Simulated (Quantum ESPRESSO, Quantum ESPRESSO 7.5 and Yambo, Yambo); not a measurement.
## A GW chain in Yambo: CaCl2 (1T monolayer)

Wanted: ground state, empty states, screening and self-energy for CaCl2 (1T monolayer).

Method: PBE and many-body steps on it, plane waves, in Quantum ESPRESSO 7.5 and Yambo 5.3.0.

Most raw output is cut from this account.

### 1. Starting point

The cell holds 3 atoms: 1 Ca and 2 Cl. Its edges and angles: a = 4.131 Å, b = 4.131 Å, c = 15.000 Å, α = 90.0°, β = 90.0°, γ = 120.0°. Vacuum lies along c.

The structure was relaxed with PBE. The runs that relaxed it are not among those shown.

### 2. Ground state

This step: Quantum ESPRESSO 7.5; DFT, PBE, plane waves, norm-conserving pseudopotentials.

The ground-state density comes first.

pw.in reads:

```
&control
  calculation = 'scf'
  prefix = 'x'
  outdir = 'o'
  pseudo_dir = 'pseudo'
/
&system
  ibrav = 0
  nat = 3
  ntyp = 2
  ecutwfc = 56.0
  nbnd = 17
  force_symmorphic = .true.
/
&electrons
  conv_thr = 1e-10
  electron_maxstep = 80
  mixing_beta = 0.5
/
ATOMIC_SPECIES
  Ca 40.078 Ca.upf
  Cl 35.45 Cl.upf
CELL_PARAMETERS angstrom
  4.1305021498 0.0000000000 0.0000000000
  -2.0652510750 3.5771197921 0.0000000000
  0.0000000000 0.0000000000 15.0000000000
ATOMIC_POSITIONS crystal
  Ca 0.0000000000 0.0000000000 0.5000000000
  Cl 0.3333333333 0.6666666667 0.5932860480
  Cl 0.6666666667 0.3333333333 0.4067139520
K_POINTS automatic
  9 9 1 0 0 0
```

Launch:

```console
OMP_NUM_THREADS=1 mpirun -n 4 pw.x -nk 4 -in pw.in > pw.out
```

The job ended after 13 s (4 MPI ranks of Arm Neoverse V2, shared host; peak memory 0.44 GiB; 52 s of CPU time).

Numbers from this step:

```yaml
total_energy: -1953.0774 eV
gap: 5.816 eV
k_of_the_valence_top: 0.1111, 0.1111, 0
k_of_the_conduction_bottom: 0, 0.4444, 0
least_direct_gap: 6.030 eV
```

The gap is indirect, with the least direct gap 0.21 eV higher.

### 3. Bands along the symmetry lines

Levels along a band path, at the cheap level, show where the edges lie and whether the meshes to come will hold them.

pw.in reads:

```
&control
  calculation = 'bands'
  prefix = 'x'
  outdir = 'o'
  pseudo_dir = 'pseudo'
/
&system
  ibrav = 0
  nat = 3
  ntyp = 2
  ecutwfc = 56.0
  nbnd = 18
  force_symmorphic = .true.
/
&electrons
  conv_thr = 1e-9
  electron_maxstep = 80
  diago_full_acc = .true.
  diago_thr_init = 5e-6
/
ATOMIC_SPECIES
  Ca 40.078 Ca.upf
  Cl 35.45 Cl.upf
CELL_PARAMETERS angstrom
  4.1305021498 0.0000000000 0.0000000000
  -2.0652510750 3.5771197921 0.0000000000
  0.0000000000 0.0000000000 15.0000000000
ATOMIC_POSITIONS crystal
  Ca 0.0000000000 0.0000000000 0.5000000000
  Cl 0.3333333333 0.6666666667 0.5932860480
  Cl 0.6666666667 0.3333333333 0.4067139520
K_POINTS crystal
  25
  0.00000000 0.00000000 0.00000000 1
  0.06250000 0.00000000 0.00000000 1
  0.12500000 0.00000000 0.00000000 1
  0.18750000 0.00000000 0.00000000 1
  0.25000000 0.00000000 0.00000000 1
  0.31250000 0.00000000 0.00000000 1
  0.37500000 0.00000000 0.00000000 1
  0.43750000 0.00000000 0.00000000 1
  0.50000000 0.00000000 0.00000000 1
  0.47916667 0.04166667 0.00000000 1
  0.45833333 0.08333333 0.00000000 1
  0.43750000 0.12500000 0.00000000 1
  0.41666666 0.16666666 0.00000000 1
  0.39583333 0.20833333 0.00000000 1
  0.37500000 0.25000000 0.00000000 1
  0.35416666 0.29166666 0.00000000 1
  0.33333333 0.33333333 0.00000000 1
  0.29166666 0.29166666 0.00000000 1
  0.25000000 0.25000000 0.00000000 1
  0.20833333 0.20833333 0.00000000 1
  0.16666666 0.16666666 0.00000000 1
  0.12500000 0.12500000 0.00000000 1
  0.08333333 0.08333333 0.00000000 1
  0.04166667 0.04166667 0.00000000 1
  0.00000000 0.00000000 0.00000000 1
```

Wall time 10 s (4 MPI ranks); peak memory 0.36 GiB; 40 s of CPU time.

This step gave:

* gap: 5.799 eV
* k of the valence top: 0.125, 0.125, 0
* k of the conduction bottom: 0.5, 0, 0
* least direct gap: 6.031 eV

The gap is 5.799 eV, −0.017 eV from the run before at this level.

The electronic bands at the labelled points (eV, zero at the top of the highest filled band):

```csv
point,band 9,band 10,band 11,band 12,band 13,band 14,band 15,band 16
Γ,-0.92,-0.14,-0.14,-0.12,6.07,6.43,6.43,7.09
halfway,-0.85,-0.67,-0.36,-0.02,6.05,6.97,6.99,7.20
M,-0.69,-0.67,-0.43,-0.39,5.80,7.19,7.50,8.10
halfway,-0.94,-0.68,-0.41,-0.39,6.13,7.04,7.22,7.98
K,-1.32,-0.64,-0.43,-0.43,6.64,6.88,6.88,8.02
halfway,-0.90,-0.71,-0.45,-0.03,6.30,6.55,7.26,7.45
Γ,-0.92,-0.14,-0.14,-0.12,6.07,6.43,6.43,7.09
```

### 4. Empty states on the mesh, 6×6×1 mesh, 74 bands

The sums over transitions need many empty states on a uniform mesh; this step solves for them.

pw.in reads:

```
&control
  calculation = 'nscf'
  prefix = 'x'
  outdir = 'o'
  pseudo_dir = 'pseudo'
/
&system
  ibrav = 0
  nat = 3
  ntyp = 2
  ecutwfc = 56.0
  nbnd = 74
  force_symmorphic = .true.
/
&electrons
  conv_thr = 1e-9
  electron_maxstep = 80
  diago_full_acc = .true.
  diago_thr_init = 5e-6
/
ATOMIC_SPECIES
  Ca 40.078 Ca.upf
  Cl 35.45 Cl.upf
CELL_PARAMETERS angstrom
  4.1305021498 0.0000000000 0.0000000000
  -2.0652510750 3.5771197921 0.0000000000
  0.0000000000 0.0000000000 15.0000000000
ATOMIC_POSITIONS crystal
  Ca 0.0000000000 0.0000000000 0.5000000000
  Cl 0.3333333333 0.6666666667 0.5932860480
  Cl 0.6666666667 0.3333333333 0.4067139520
K_POINTS automatic
  6 6 1 0 0 0
```

It took 17 s on 4 MPI ranks; peak memory 0.57 GiB.

This step gave:

| Property | Result |
| --- | --- |
| gap | 5.811 eV |
| k of the valence top | 0, 0.1667, 0 |
| k of the conduction bottom | 0, -0.5, 0 |
| least direct gap | 6.030 eV |
| k points computed | 7 |
| lowest point of the top converged band, above the valence top | 26.18 eV |

On this mesh the gap is 5.811 eV.

### 5. Conversion and set-up

This step: Yambo 5.3.0; conversion and set-up on PBE, plane waves, norm-conserving pseudopotentials.

The states are converted to the many-body program's format and the q mesh is built.

Launch:

```console
(cd o/x.save; p2y > p2y.log; mv SAVE ../..); yambo > setup.log
```

### 6. Screening and self-energy, 6×6×1 mesh, 74 bands, screening to 74.8 eV

G0W0 replaces the xc potential by the self-energy, built once from these orbitals. Only a window of levels is corrected, while the sums run over the empty bands that the input names.

This step: G0W0 on PBE, plane waves, norm-conserving pseudopotentials.

gw1.in reads:

```
HF_and_locXC
gw0
dyson
ppa
em1d
rim_cut
rim_w
RandQpts= 3000000
RandGvec= 100 RL
CUTGeo= "slab z"
RandGvecW= 9 RL
EXXRLvcs= 56 Ry
VXCRLvcs= 224 Ry
Chimod= "HARTREE"
% BndsRnXp
 1 | 74 |
%
NGsBlkXp= 5.5 Ry
% LongDrXp
 1 | 1 | 0 |
%
% GbndRnge
 1 | 74 |
%
DysSolver= "n"
ExtendOut
PPAPntXp= 27.21138 eV
% QPkrange
 1 | 7 | 7 | 17 |
%
```

Launch:

```console
OMP_NUM_THREADS=1 mpirun -n 4 yambo -F gw1.in -J gw1 -C gw1 > gw1.log
```

This step gave:

- G0W0 gap on the mesh: 9.547 eV
- starting gap on the mesh: 5.811 eV
- k of the valence top: 0, 0.1667, 0
- k of the conduction bottom: 0, 0, 0
- least direct G0W0 gap on the computed points: 9.642 eV
- Z at the valence top: 0.8297
- Z at the conduction bottom: 0.8884

The gap on the mesh goes from 5.81 eV to 9.55 eV, a correction of +3.74 eV.

Limits: finite bands, cutoff and mesh. v1 is the top filled band, c1 the lowest empty one. Levels before and after the correction, in eV, zero at the valence-band top of each column:

```csv
,conduction bottom,valence top
Kohn-Sham,5.81,0.00
G0W0,9.55,0.00
```

```csv
,level,energy (eV)
Kohn-Sham,Γ v3-v2,-0.126
Kohn-Sham,Γ v1,-0.103
Kohn-Sham,Γ c1,6.080
Kohn-Sham,Γ c2-c3,6.441
Kohn-Sham,(0 0.167 0) v3,-0.466
Kohn-Sham,(0 0.167 0) v2,-0.238
Kohn-Sham,(0 0.167 0) v1,0.000
Kohn-Sham,(0 0.167 0) c1,6.203
Kohn-Sham,(0 0.167 0) c2,6.696
Kohn-Sham,(0 0.167 0) c3,6.710
G0W0,Γ v3-v2,-0.095
G0W0,Γ v1,-0.144
G0W0,Γ c1,9.547
G0W0,Γ c2-c3,11.685
G0W0,(0 0.167 0) v3,-0.514
G0W0,(0 0.167 0) v2,-0.223
G0W0,(0 0.167 0) v1,0.000
G0W0,(0 0.167 0) c1,11.035
G0W0,(0 0.167 0) c2,10.880
G0W0,(0 0.167 0) c3,12.047
```

### 7. Where the time went

Times are wall times on the hardware named with each run, good to a factor of about two.

```csv
step,time,memory (GiB)
ground state,13 s,0.44
bands along the symmetry lines,10 s,0.36
empty states on the mesh,17 s,0.57
```

### 8. Outcome

```json
{
 "PBE gap": "5.80 eV, indirect",
 "G0W0 gap on the mesh": "9.55 eV",
 "GW settings": "6×6×1 mesh, 74 bands, screening to 74.8 eV, Godby-Needs plasmon pole",
 "known limits": "not at the basis limit"
}
```

G0W0 moves the gap on the mesh from 5.81 eV to 9.55 eV (+3.74 eV), with Z of 0.83 and 0.89 at the edges. The dearest step here is «screening and self-energy». Bands and cutoff are finite, so the gap is not at the basis limit. The miss can reach some tenths of an eV and take either sign; the mesh is an error of its own.

[Paths, hosts, dates, memory and timing lines, banners, echoed tables and standing remarks are left out of the program output.]

[Logs are printed without paths, hosts, clocks, repeated set-up lines and the standing remarks that a program may print on its own settings, such as how far it seeks lower states.]

[Runs of the session that timed out or met a known fault of the program may be left out.]

[Hosts, paths, dates, database ids (printed as entryN), source tags and the programs' standing remarks are cut or masked in the printed files.]
